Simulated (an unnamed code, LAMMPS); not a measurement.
# Molecular dynamics of Ga2O3 with crystalline order left by the classical run (95 atoms), part 3 of 3

Aim: follow Ga2O3 with crystalline order left by the classical run (95 atoms) for a short time with forces from DFT, then look at structure and electrons in the last frame.

unnamed code; Kohn-Sham DFT, RPBE, PAW (set soft_2), plane waves.

The cell: 38 Ga and 57 O. The quench rate of 50 K/ps far exceeds what a furnace or splat quench reaches. The network of bonds at the start is that of the classical potential that made the cell. Sampling is at Γ alone, for a cell whose shortest periodic width is 10 Å.

So far. Step 4 (Dynamics at 600 K): Over the second half of 222 fs the temperature averages 533 K with swings of 41 K r.m.s. From first frame to last Ga has the largest mean square displacement, 0.070 Å² at the end; the farthest move is 0.65 Å. The count of bonds goes from 206 in the first frame to 193 in the last, by one set of cutoffs: 14 pairs passed out of them and 1 came within. The run spans 0.22 ps, too short for its means to be equilibrium values.

## (6) Single point at the last frame

The last frame is solved again with fuller output, to read the electronic structure of a thermally displaced geometry.

File input.yaml:

```yaml
crystal:
  lattice:
    - [10.2635, 0.0, 0.0]
    - [0.0, 10.2635, 0.0]
    - [0.0, 0.0, 10.2635]
  atoms:
    - { symbol: Ga, position: [0.29726, 0.38799, 0.85125] }
    - { symbol: Ga, position: [0.54299, 0.79318, 0.12715] }
    - { symbol: Ga, position: [0.92547, 0.98541, 0.78669] }
    - { symbol: Ga, position: [0.97448, 0.27491, 0.77084] }
    - { symbol: Ga, position: [0.83713, 0.92721, 0.1418] }
    - { symbol: Ga, position: [0.07415, 0.4959, 0.01049] }
    - { symbol: Ga, position: [0.47031, 0.38155, 0.37238] }
    - { symbol: Ga, position: [0.86118, 0.34288, 0.34922] }
    - { symbol: Ga, position: [0.14752, 0.54196, 0.37905] }
    - { symbol: Ga, position: [0.71076, 0.45311, 0.63215] }
    - { symbol: Ga, position: [0.05693, 0.74923, 0.11035] }
    - { symbol: Ga, position: [0.21032, 0.07114, 0.74048] }
    - { symbol: Ga, position: [0.17193, 0.30972, 0.49928] }
    - { symbol: Ga, position: [0.28744, 0.84622, 0.31383] }
    - { symbol: Ga, position: [0.34183, 0.60884, 0.60693] }
    - { symbol: Ga, position: [0.48738, 0.18269, 0.65437] }
    - { symbol: Ga, position: [0.38383, 0.12802, 0.35193] }
    - { symbol: Ga, position: [0.71571, 0.48037, 0.15193] }
    - { symbol: Ga, position: [0.14541, 0.01115, 0.04239] }
    - { symbol: Ga, position: [0.32862, 0.59024, 0.14143] }
    - { symbol: Ga, position: [0.67636, 0.32092, 0.89351] }
    - { symbol: Ga, position: [0.23922, 0.29617, 0.15469] }
    - { symbol: Ga, position: [0.77562, 0.15902, 0.54498] }
    - { symbol: Ga, position: [0.01301, 0.54266, 0.66729] }
    - { symbol: Ga, position: [0.91891, 0.19683, 0.0532] }
    - { symbol: Ga, position: [0.86204, 0.69059, 0.3843] }
    - { symbol: Ga, position: [0.73245, 0.75786, 0.63629] }
    - { symbol: Ga, position: [0.85694, 0.71619, 0.91301] }
    - { symbol: Ga, position: [0.53841, 0.59464, 0.86906] }
    - { symbol: Ga, position: [0.11746, 0.8191, 0.55112] }
    - { symbol: Ga, position: [0.6475, 0.95034, 0.92552] }
    - { symbol: Ga, position: [0.4669, 0.90703, 0.69801] }
    - { symbol: Ga, position: [0.05561, 0.07291, 0.34123] }
    - { symbol: Ga, position: [0.63396, 0.91201, 0.41173] }
    - { symbol: Ga, position: [0.43399, 0.11495, 0.96102] }
    - { symbol: Ga, position: [0.28809, 0.75916, 0.86664] }
    - { symbol: Ga, position: [0.56336, 0.62726, 0.38434] }
    - { symbol: Ga, position: [0.64471, 0.1458, 0.1658] }
    - { symbol: O, position: [0.02596, 0.66358, 0.49686] }
    - { symbol: O, position: [0.63733, 0.75393, 0.28843] }
    - { symbol: O, position: [0.56202, 0.81087, 0.56689] }
    - { symbol: O, position: [0.85604, 0.30495, 0.90987] }
    - { symbol: O, position: [0.56121, 0.48675, 0.26215] }
    - { symbol: O, position: [0.67816, 0.49449, 0.9711] }
    - { symbol: O, position: [0.80176, 0.86876, 0.48924] }
    - { symbol: O, position: [0.86669, 0.14848, 0.70104] }
    - { symbol: O, position: [0.52824, 0.04984, 0.80598] }
    - { symbol: O, position: [0.42204, 0.95087, 0.37516] }
    - { symbol: O, position: [0.14542, 0.94021, 0.41434] }
    - { symbol: O, position: [0.25096, 0.71, 0.42819] }
    - { symbol: O, position: [0.36531, 0.03851, 0.61834] }
    - { symbol: O, position: [0.9579, 0.8725, 0.99826] }
    - { symbol: O, position: [0.01314, 0.07252, 0.15473] }
    - { symbol: O, position: [0.50103, 0.21919, 0.25974] }
    - { symbol: O, position: [0.78362, 0.27336, 0.19303] }
    - { symbol: O, position: [0.14384, 0.61462, 0.20301] }
    - { symbol: O, position: [0.29824, 0.42958, 0.29337] }
    - { symbol: O, position: [0.71285, 0.00358, 0.26091] }
    - { symbol: O, position: [0.76784, 0.05788, 0.01801] }
    - { symbol: O, position: [0.73921, 0.60754, 0.50078] }
    - { symbol: O, position: [0.47039, 0.65317, 0.0245] }
    - { symbol: O, position: [0.48003, 0.53062, 0.51642] }
    - { symbol: O, position: [0.71054, 0.78286, 0.03207] }
    - { symbol: O, position: [0.40933, 0.51632, 0.76333] }
    - { symbol: O, position: [0.63091, 0.31503, 0.72365] }
    - { symbol: O, position: [0.90818, 0.39841, 0.65444] }
    - { symbol: O, position: [0.93232, 0.6946, 0.74663] }
    - { symbol: O, position: [0.56731, 0.23257, 0.01217] }
    - { symbol: O, position: [0.26235, 0.95477, 0.87863] }
    - { symbol: O, position: [0.92937, 0.60826, 0.03066] }
    - { symbol: O, position: [0.03717, 0.11027, 0.89477] }
    - { symbol: O, position: [0.83718, 0.5281, 0.26876] }
    - { symbol: O, position: [0.4108, 0.7106, 0.24369] }
    - { symbol: O, position: [0.05895, 0.32321, 0.09057] }
    - { symbol: O, position: [0.17696, 0.66458, 0.96468] }
    - { symbol: O, position: [0.20135, 0.86889, 0.14595] }
    - { symbol: O, position: [0.26305, 0.74883, 0.67781] }
    - { symbol: O, position: [0.91296, 0.16501, 0.40503] }
    [... 11 atom lines left out ...]
    - { symbol: O, position: [0.93594, 0.81455, 0.24859] }
    - { symbol: O, position: [0.61335, 0.08065, 0.54989] }
    - { symbol: O, position: [0.67844, 0.59018, 0.75202] }
    - { symbol: O, position: [0.30163, 0.42362, 0.02335] }
    - { symbol: O, position: [0.73207, 0.33439, 0.4901] }
    - { symbol: O, position: [0.28902, 0.13072, 0.069] }
kpoints:
  mp_grid: { grid: [1, 1, 1] }
hamiltonian:
  xc: rpbe
scf:
  occupations: { method: fixed }
output:
  forces: true
  stress: true
  populations: true
  dos:
    method: { smearing: { sigma: 0.15 } }
    de: 0.1
    projected: { site_lists: { Ga: [Ga], O: [O] } }
  eigenvalues: true
  write_density: true
  write_potential: true
  volumetric_format: npy
```

Command:

```
$ dft run input.yaml --threads 4 --pin off --max-ram 8192MiB --backend cpu --events-out ev --progress --plain --runs-dir out
```

Numbers of over 12 decimals in the logs are rounded to 6 here.

Output:

```text
[...]
Crystal: 95 atoms, lattice volume = 1081.151 Å³
Basis set: ecut = 420 eV, 21247 PW (Γ), exchange–correlation on 144×144×144 points (8 copies of the dense FFT grid, shifted against one another)
Bands: 513, of which v1, the nominal top of the filled ones, is band 418 counted from 1 (417 counted from 0)
Symmetry: 1 space group operations
[...]
k-points: 1
[...]
SCF iter   1: F=—  HF=-176421.803632 eV  |F-HF|=—  |Δ(HF+E_count)|=         —  Δρ=6.37e-3  dr2=4.11e-1  ethr=1.77e-3  ⟨swp⟩=5.0  Hψ=1516  notcnv=0  defer=91
[...]
SCF iter  10: F=-176421.721855 eV  HF=-176421.721855 eV  |F-HF|=6.35e-8  |Δ(HF+E_count)|=   3.65e-7  Δρ=2.21e-6  dr2=5.89e-8  ethr=1.20e-11  ⟨swp⟩=16.0  Hψ=3946  notcnv=0
SCF 1 converged in 10 iterations: F = -176421.721855 eV  dr2 = 5.89e-8
[...]
SCF converged after 10 iterations
Free energy (F): -176421.721855 eV
[...]
Internal energy: -176421.721855 eV  (E = F + TS)
E sigma→0 (E₀):  -176421.721855 eV
Fermi energy:    7.731213 eV
[...]
--- Forces (eV/Å), atoms counted from 1 ---
  atom   1  Ga    -1.30048911     2.85880544    -1.31192110
  atom   2  Ga    -0.07585681    -1.62776523     0.39832991
  atom   3  Ga    -0.74197117     0.62398707     0.25954034
  atom   4  Ga     1.29799685     0.19758059     0.15554378
  atom   5  Ga    -0.05194637    -1.15629192    -0.10557592
  atom   6  Ga    -0.41509700    -0.27989390     0.00408566
  atom   7  Ga    -1.24038452    -0.83726969     0.94510490
  atom   8  Ga     0.87980157     0.74140134     0.72604912
  atom   9  Ga     0.48423032     2.04345211    -0.14997922
  atom  10  Ga     0.94528606     0.62313902    -0.90929699
  atom  11  Ga    -0.33773989     0.13293577     0.38561299
  atom  12  Ga    -0.16734783    -0.36639650    -1.34660312
  atom  13  Ga     0.91412893    -0.28126407    -0.50863181
  atom  14  Ga    -0.14646484    -0.77111826    -0.30873443
[...]
atom  94  O     -0.18750379    -0.39644111    -1.58700901
  atom  95  O     -0.54405816     1.32263078     1.02214947
  max |Σ_I F_I| component: 7.16e-5 eV/Å
--- Stress (GPa, compression-positive) ---
        0.535760       1.242354      -0.346180
        1.242354       2.184304      -0.425445
       -0.346180      -0.425445       0.660785
  P = ⅓ Tr σ = 1.1269 GPa (11.269 kbar)
--- Band table (eV) ---
[...]
--- Löwdin populations: 95 sites ---
  site symbol       q [e]
     0     Ga     11.9281
     1     Ga     11.9441
     2     Ga     11.9464
[...]
94      O      6.6457
  spilling = 0.003170 (of n_electrons = 836.000000)
```

Run time: 24 s. Hardware: 4 threads of Arm Neoverse V2, shared host; peak memory 1.7 GiB; 91 s of CPU time.

Read from the output:

* free energy: -176421.7219 eV
* free energy per atom: -1857.0708 eV/atom
* SCF cycles: 10
* pressure: 1.127 GPa
* r.m.s. force component: 0.8483 eV/Å
* longest force: 3.404 eV/Å
* Fermi energy: 7.731 eV
* gap (highest filled to lowest empty level): 1.115 eV
* spilling of the projection: 0.00317

Neighbours are counted within 2.50 Å (O-Ga), the cutoffs taken from the dynamics.

Length of the force by element and coordination:

| element | coordination | atoms | mean length of the force (eV/Å) | spread | least | most |
| --- | --- | --- | --- | --- | --- | --- |
| Ga | all | 38 | 1.26 | 0.641 | 0.217 | 3.40 |
| Ga | 4 | 8 | 1.66 | 0.958 | 0.540 | 3.40 |
| Ga | 5 | 19 | 1.16 | 0.377 | 0.217 | 1.77 |
| Ga | 6 | 11 | 1.12 | 0.597 | 0.395 | 2.11 |
| O | all | 57 | 1.38 | 0.593 | 0.296 | 3.10 |
| O | 3 | 37 | 1.36 | 0.580 | 0.296 | 2.39 |
| O | 4 | 18 | 1.49 | 0.597 | 0.585 | 3.10 |
| O | 5 | 2 | 0.820 | 0.406 | 0.414 | 1.23 |

Löwdin charges by element and coordination (they lack the spilled electrons, 0.028 e an atom on average):

| element | coordination | atoms | mean charge (e) | spread | least | most |
| --- | --- | --- | --- | --- | --- | --- |
| Ga | all | 38 | 1.04 | 0.0202 | 1.00 | 1.09 |
| Ga | 4 | 8 | 1.06 | 0.0181 | 1.03 | 1.09 |
| Ga | 5 | 19 | 1.04 | 0.0156 | 1.02 | 1.08 |
| Ga | 6 | 11 | 1.03 | 0.015 | 1.00 | 1.05 |
| O | all | 57 | -0.648 | 0.0127 | -0.675 | -0.620 |
| O | 3 | 37 | -0.651 | 0.0108 | -0.675 | -0.626 |
| O | 4 | 18 | -0.642 | 0.0137 | -0.673 | -0.620 |
| O | 5 | 2 | -0.658 | 0.0075 | -0.665 | -0.650 |

States in the cell by windows of 1 eV, zero at the Fermi level; the larger projections on atomic orbitals stand beside the total:

| from (eV) | to (eV) | total | O p | Ga p | Ga s | O s | Ga d |
| --- | --- | --- | --- | --- | --- | --- | --- |
| -18 | -17 | 66.3 | 0.3 | 8.7 | 1.8 | 48.9 | 6.4 |
| -17 | -16 | 8.0 | 0.0 | 0.9 | 0.1 | 6.0 | 0.9 |
| -16 | -15 | 0.0 | 0.0 | 0.0 | 0.0 | 0.0 | 0.0 |
| -15 | -14 | 2.3 | 0.0 | 0.0 | 0.0 | 0.0 | 2.3 |
| -14 | -13 | 296.0 | 4.1 | 1.0 | 0.4 | 2.2 | 288.3 |
| -13 | -12 | 81.5 | 0.9 | 0.9 | 0.3 | 5.1 | 74.2 |
| -12 | -11 | 0.1 | 0.0 | 0.0 | 0.0 | 0.0 | 0.1 |
| -11 | -8 | 0.0 | 0.0 | 0.0 | 0.0 | 0.0 | 0.0 |
| -8 | -7 | 6.0 | 3.6 | 0.3 | 1.9 | 0.1 | 0.1 |
| -7 | -6 | 28.1 | 17.0 | 1.6 | 8.3 | 0.7 | 0.5 |
| -6 | -5 | 31.1 | 19.6 | 2.5 | 6.8 | 1.5 | 0.5 |
| -5 | -4 | 41.1 | 29.3 | 6.9 | 2.8 | 1.4 | 0.6 |
| -4 | -3 | 49.3 | 38.6 | 7.3 | 1.2 | 1.1 | 0.8 |
| -3 | -2 | 60.7 | 51.7 | 6.1 | 0.8 | 0.8 | 0.9 |
| -2 | -1 | 78.3 | 72.3 | 3.0 | 0.4 | 0.6 | 1.2 |
| -1 | 0 | 46.1 | 44.1 | 0.7 | 0.2 | 0.3 | 0.5 |
| 0 | 1 | 1.4 | 1.2 | 0.0 | 0.1 | 0.1 | 0.0 |
| 1 | 2 | 1.8 | 0.1 | 0.0 | 1.1 | 0.5 | 0.0 |
| 2 | 3 | 0.0 | 0.0 | 0.0 | 0.0 | 0.0 | 0.0 |
| 3 | 4 | 9.7 | 3.0 | 1.5 | 3.5 | 1.5 | 0.0 |
| 4 | 5 | 21.7 | 6.2 | 3.4 | 9.3 | 2.2 | 0.0 |

With fixed occupations the program's Fermi level is the highest filled level; weight inside the gap is the broadening of levels at its edges.

Between -20 and -18 eV lie 40 more states.

The levels nearest the highest filled one (over half full), pooled over k-points and spins:

| level less the highest filled one (eV) | occupation |
| --- | --- |
| -0.475 | 2 |
| -0.430 | 2 |
| -0.395 | 2 |
| -0.359 | 2 |
| -0.269 | 2 |
| 0 | 2 |
| 1.12 | 0 |
| 3.44 | 0 |
| 3.51 | 0 |
| 3.67 | 0 |
| 3.77 | 0 |
| 3.95 | 0 |

Electrostatic potential energy in the ac plane at fractional y = 0.608, with atoms of Ga and O within 0.2 Å of it. With pseudopotentials it is smooth inside the atoms' cores, unlike the true potential.

Ten even steps from '_' (-23 eV) to '@' (13 eV), each cell a mean:
```
@@%%%%%%==::**@@@@@@@@@@%%**++**##%%@@@@@@@@@@@@%%%%++==##
@@@@@@@@##**%%@@@@@@@@@@%%##==----==##@@@@@@@@%%%%%%%%@@@@
@@@@@@@@@@@@@@@@@@@@@@@@%%++::::::::++%%@@@@@@%%%%%%%%@@@@
@@@@@@@@@@@@@@@@@@@@@@@@%%++::::::--**%%@@@@@@@@%%%%@@@@@@
@@@@@@@@@@@@@@@@@@@@@@@@%%##==----++++::--##@@@@@@@@@@@@@@
%%%%%%@@@@@@@@@@@@@@@@@@@@%%%%####%%::____--@@@@@@@@@@%%%%
==++##%%@@@@@@@@%%%%##%%%%@@@@@@@@@@==____++@@@@@@@@@@##**
----++##@@@@@@%%++----==##%%@@@@@@@@@@####%%@@@@@@@@%%**==
--==**%%@@@@%%**--::::::==%%@@@@@@@@@@@@@@@@@@@@@@@@%%##==
****%%%%@@@@%%**::::::::==%%@@@@@@@@@@@@@@%%@@@@@@@@@@%%##
####%%@@@@@@@@##==::::--**%%%%@@@@@@@@@@++::--%%@@@@@@@@%%
----##@@@@@@@@%%##****##%%%%##%%%%@@@@##______==@@@@@@@@%%
====##%%%%%%%%@@@@@@@@@@@@%%##**++**##%%::____++%%%%%%@@%%
%%%%##++==++##%%@@@@@@@@@@%%++::::::==##%%**####****##%%@@
@@%%**==----**%%@@@@@@@@@@##--::::::--##%%@@%%##++==++##%%
@@%%##==--==##%%@@@@@@@@@@%%==::::::==##@@@@@@%%**++**%%%%
@@@@%%##**##%%@@@@@@@@@@@@@@##++==++##%%@@@@@@%%##%%%%@@@@
@@@@%%++--++%%@@%%%%%%@@@@@@@@%%%%%%@@@@@@@@@@@@%%%%@@@@@@
@@@@**______**##++====**%%@@@@@@@@@@@@@@@@@@@@@@@@@@@@@@@@
@@@@**______**++::::::--##@@@@@@@@@@@@%%%%%%@@@@@@@@@@@@@@
@@@@%%**++####==::::::--**%%@@@@@@@@@@%%%%%%@@@@@@@@@@@@@@
@@%%%%%%@@@@%%**--::::==##%%@@@@@@@@@@@@@@@@@@@@@@@@**++##
##%%%%%%%%@@@@%%**++**##**::--%%@@@@@@@@@@@@@@@@@@++____..
##%%##%%####%%@@@@%%@@@@++__..##@@@@@@@@@@@@@@@@@@==______
```
Columns run along a (10.3 Å; values clipped at the 3rd and 97th percentile), rows up along c (10.3 Å). Atoms in or near the plane, at fractional coordinates: Ga at (0.34, 0.61), Ga at (0.33, 0.14), Ga at (0.54, 0.87), Ga at (0.56, 0.38), O at (0.14, 0.20), O at (0.74, 0.50), O at (0.93, 0.03), O at (0.68, 0.75).

Valence density in the ac plane at fractional y = 0.608, with atoms of Ga and O within 0.2 Å of it. It is the smooth field of the valence electrons, not physical close to the nuclei.

Values in e/Å³, 13 rows by 16 columns, each cell a mean:
```
 0  0  1  1  0  0  0  1  1  0  0  0  0  0  1  1
 0  0  0  0  0  0  0  1 16  6  0  0  0  0  0  0
 0  0  0  0  0  0  0  0  1  1  2  2  0  0  0  0
 1  0  0  0  0  0  0  0  0  0  3  3  0  0  0  1
 1  0  0  0  1 12  3  0  0  0  0  0  0  0  0  0
 1  0  0  0  1 11  3  0  0  0  0  1  1  0  0  0
 2  1  0  0  0  0  0  1  1  0  1  4  4  0  0  1
 0  0  1  0  0  0  0  0  5 10  1  1  1  0  0  0
 0  0  1  0  0  0  0  0  3  5  0  0  0  0  0  0
 0  1  2  1  0  0  0  0  0  0  0  0  0  1  0  0
 0  2  5  2  2  8  1  0  0  0  0  0  0  0  0  0
 0  0  0  0  2 10  1  1  0  0  0  0  0  0  1  1
 1  0  1  1  0  0  1  3  1  0  0  0  0  0  4  4
```
Columns run along a (10.3 Å), rows up along c (10.3 Å). Atoms in or near the plane, at fractional coordinates: Ga at (0.34, 0.61), Ga at (0.33, 0.14), Ga at (0.54, 0.87), Ga at (0.56, 0.38), O at (0.14, 0.20), O at (0.74, 0.50), O at (0.93, 0.03), O at (0.68, 0.75).

Mean Löwdin charges: Ga +1.04, O -0.65 e (they miss 0.32 % of the electrons, so they add up to more than the cell's charge). The largest share in the top eV of filled states is O p (97 % of the projected weight), and in the lowest eV of empty states Ga s (62 % of the projected weight).

A closer look about O52, which has 5 bonded neighbours where the commonest count for O is 3: 14 atoms, nearest first, numbered in the order of the input, with positions taken from that point.

| atom | x | y | z | distance (Å) | bonds | Löwdin charge (e) | Fx | Fy | Fz (eV/Å) |
| --- | --- | --- | --- | --- | --- | --- | --- | --- | --- |
| O52 | 0.00 | 0.00 | 0.00 | 0.00 | 5 | -0.67 | 0.47 | -0.42 | -1.05 |
| Ga11 | 1.02 | -1.27 | 1.15 | 1.99 | 6 | 1.02 | -0.34 | 0.13 | 0.39 |
| Ga5 | -1.24 | 0.56 | 1.47 | 2.01 | 6 | 1.03 | -0.05 | -1.16 | -0.11 |
| Ga28 | -1.04 | -1.60 | -0.87 | 2.10 | 5 | 1.04 | -0.67 | 1.02 | -0.54 |
| Ga19 | 1.92 | 1.42 | 0.45 | 2.44 | 6 | 1.03 | 0.94 | -0.39 | -1.75 |
| Ga3 | -0.33 | 1.16 | -2.17 | 2.48 | 5 | 1.05 | -0.74 | 0.62 | 0.26 |
| O90 | -0.23 | -0.59 | 2.57 | 2.65 | 3 | -0.64 | -0.22 | -1.11 | 0.59 |
| O53 | 0.57 | 2.05 | 1.61 | 2.67 | 4 | -0.64 | -0.74 | -0.13 | 1.47 |
| O63 | -2.54 | -0.92 | 0.35 | 2.72 | 4 | -0.66 | 0.51 | 1.13 | -0.55 |
| O59 | -1.95 | 1.90 | 0.20 | 2.73 | 4 | -0.66 | 0.57 | 0.72 | 0.51 |
| O70 | -0.29 | -2.71 | 0.33 | 2.75 | 3 | -0.65 | 1.06 | -1.05 | 0.88 |
| O71 | 0.81 | 2.44 | -1.06 | 2.78 | 5 | -0.65 | 0.18 | -0.14 | -0.35 |
| O76 | 2.50 | -0.04 | 1.52 | 2.92 | 3 | -0.68 | 0.06 | 0.36 | 0.08 |
| O80 | -2.03 | 0.10 | -2.15 | 2.96 | 4 | -0.62 | 0.80 | 0.12 | 0.03 |

The column of bonds counts only the pairs O-Ga within 2.50 Å; other neighbours, such as metal atoms beside each other in a compound, aren't counted, and periodic images can show an atom twice.

## (7) Outcome

| Item | Value |
| --- | --- |
| mean temperature, second half | 532.6 K |
| temperature swing, second half | 41.36 K |
| free energy per atom | -1857.0708 eV/atom |
| pressure | 1.127 GPa |
| r.m.s. force component | 0.8483 eV/Å |
| gap (highest filled to lowest empty level) | 1.115 eV |
| wall time of the 3 DFT runs | 43 min |

What this shows: Over the second half of 222 fs the temperature averages 533 K with swings of 41 K r.m.s. The count of bonds goes from 206 in the first frame to 193 in the last, by one set of cutoffs: 14 pairs passed out of them and 1 came within. The run spans 0.22 ps, too short for its means to be equilibrium values. With the cutoffs above, 50 % of Ga atoms have 5 and 65 % of O atoms have 3 bonded neighbours. 0 % of the oxygens bridge two formers (Ga) and 0 % are non-bridging; 65 % join three; 32 % join four; 4 % join five. The highest filled and lowest empty levels differ by 1.12 eV (at Γ alone); a semilocal functional tends to put such gaps too low. In a disordered cell it changes from sample to sample, and tail or defect levels can set it.

Caveats: The network of bonds at the start is that of the classical potential that made the cell; in DFT 14 of its 206 bonded pairs passed out of the cutoffs and 1 came within them. The pressure of a single frame lacks the kinetic term, about 0.65 GPa here.

Calculation beside experiment:

| quantity | measured | this cell | difference | method of the measurement |
| --- | --- | --- | --- | --- |
| optical gap | 4.98 eV | 1.12 eV | -3.86 eV | UV-vis transmittance, Tauc plot |

The network comes from the model that made the cell; in DFT 14 of its 206 bonded pairs passed out of the cutoffs and 1 came within them. An optical gap and a spacing of Kohn–Sham levels are different quantities.

[Logs are printed without paths, hosts, clocks, repeated set-up lines and the standing remarks that a program may print on its own settings, such as how far it seeks lower states.]

[Hosts, paths, dates, database ids (printed as entryN), source tags and the programs' standing remarks are cut or masked in the printed files.]
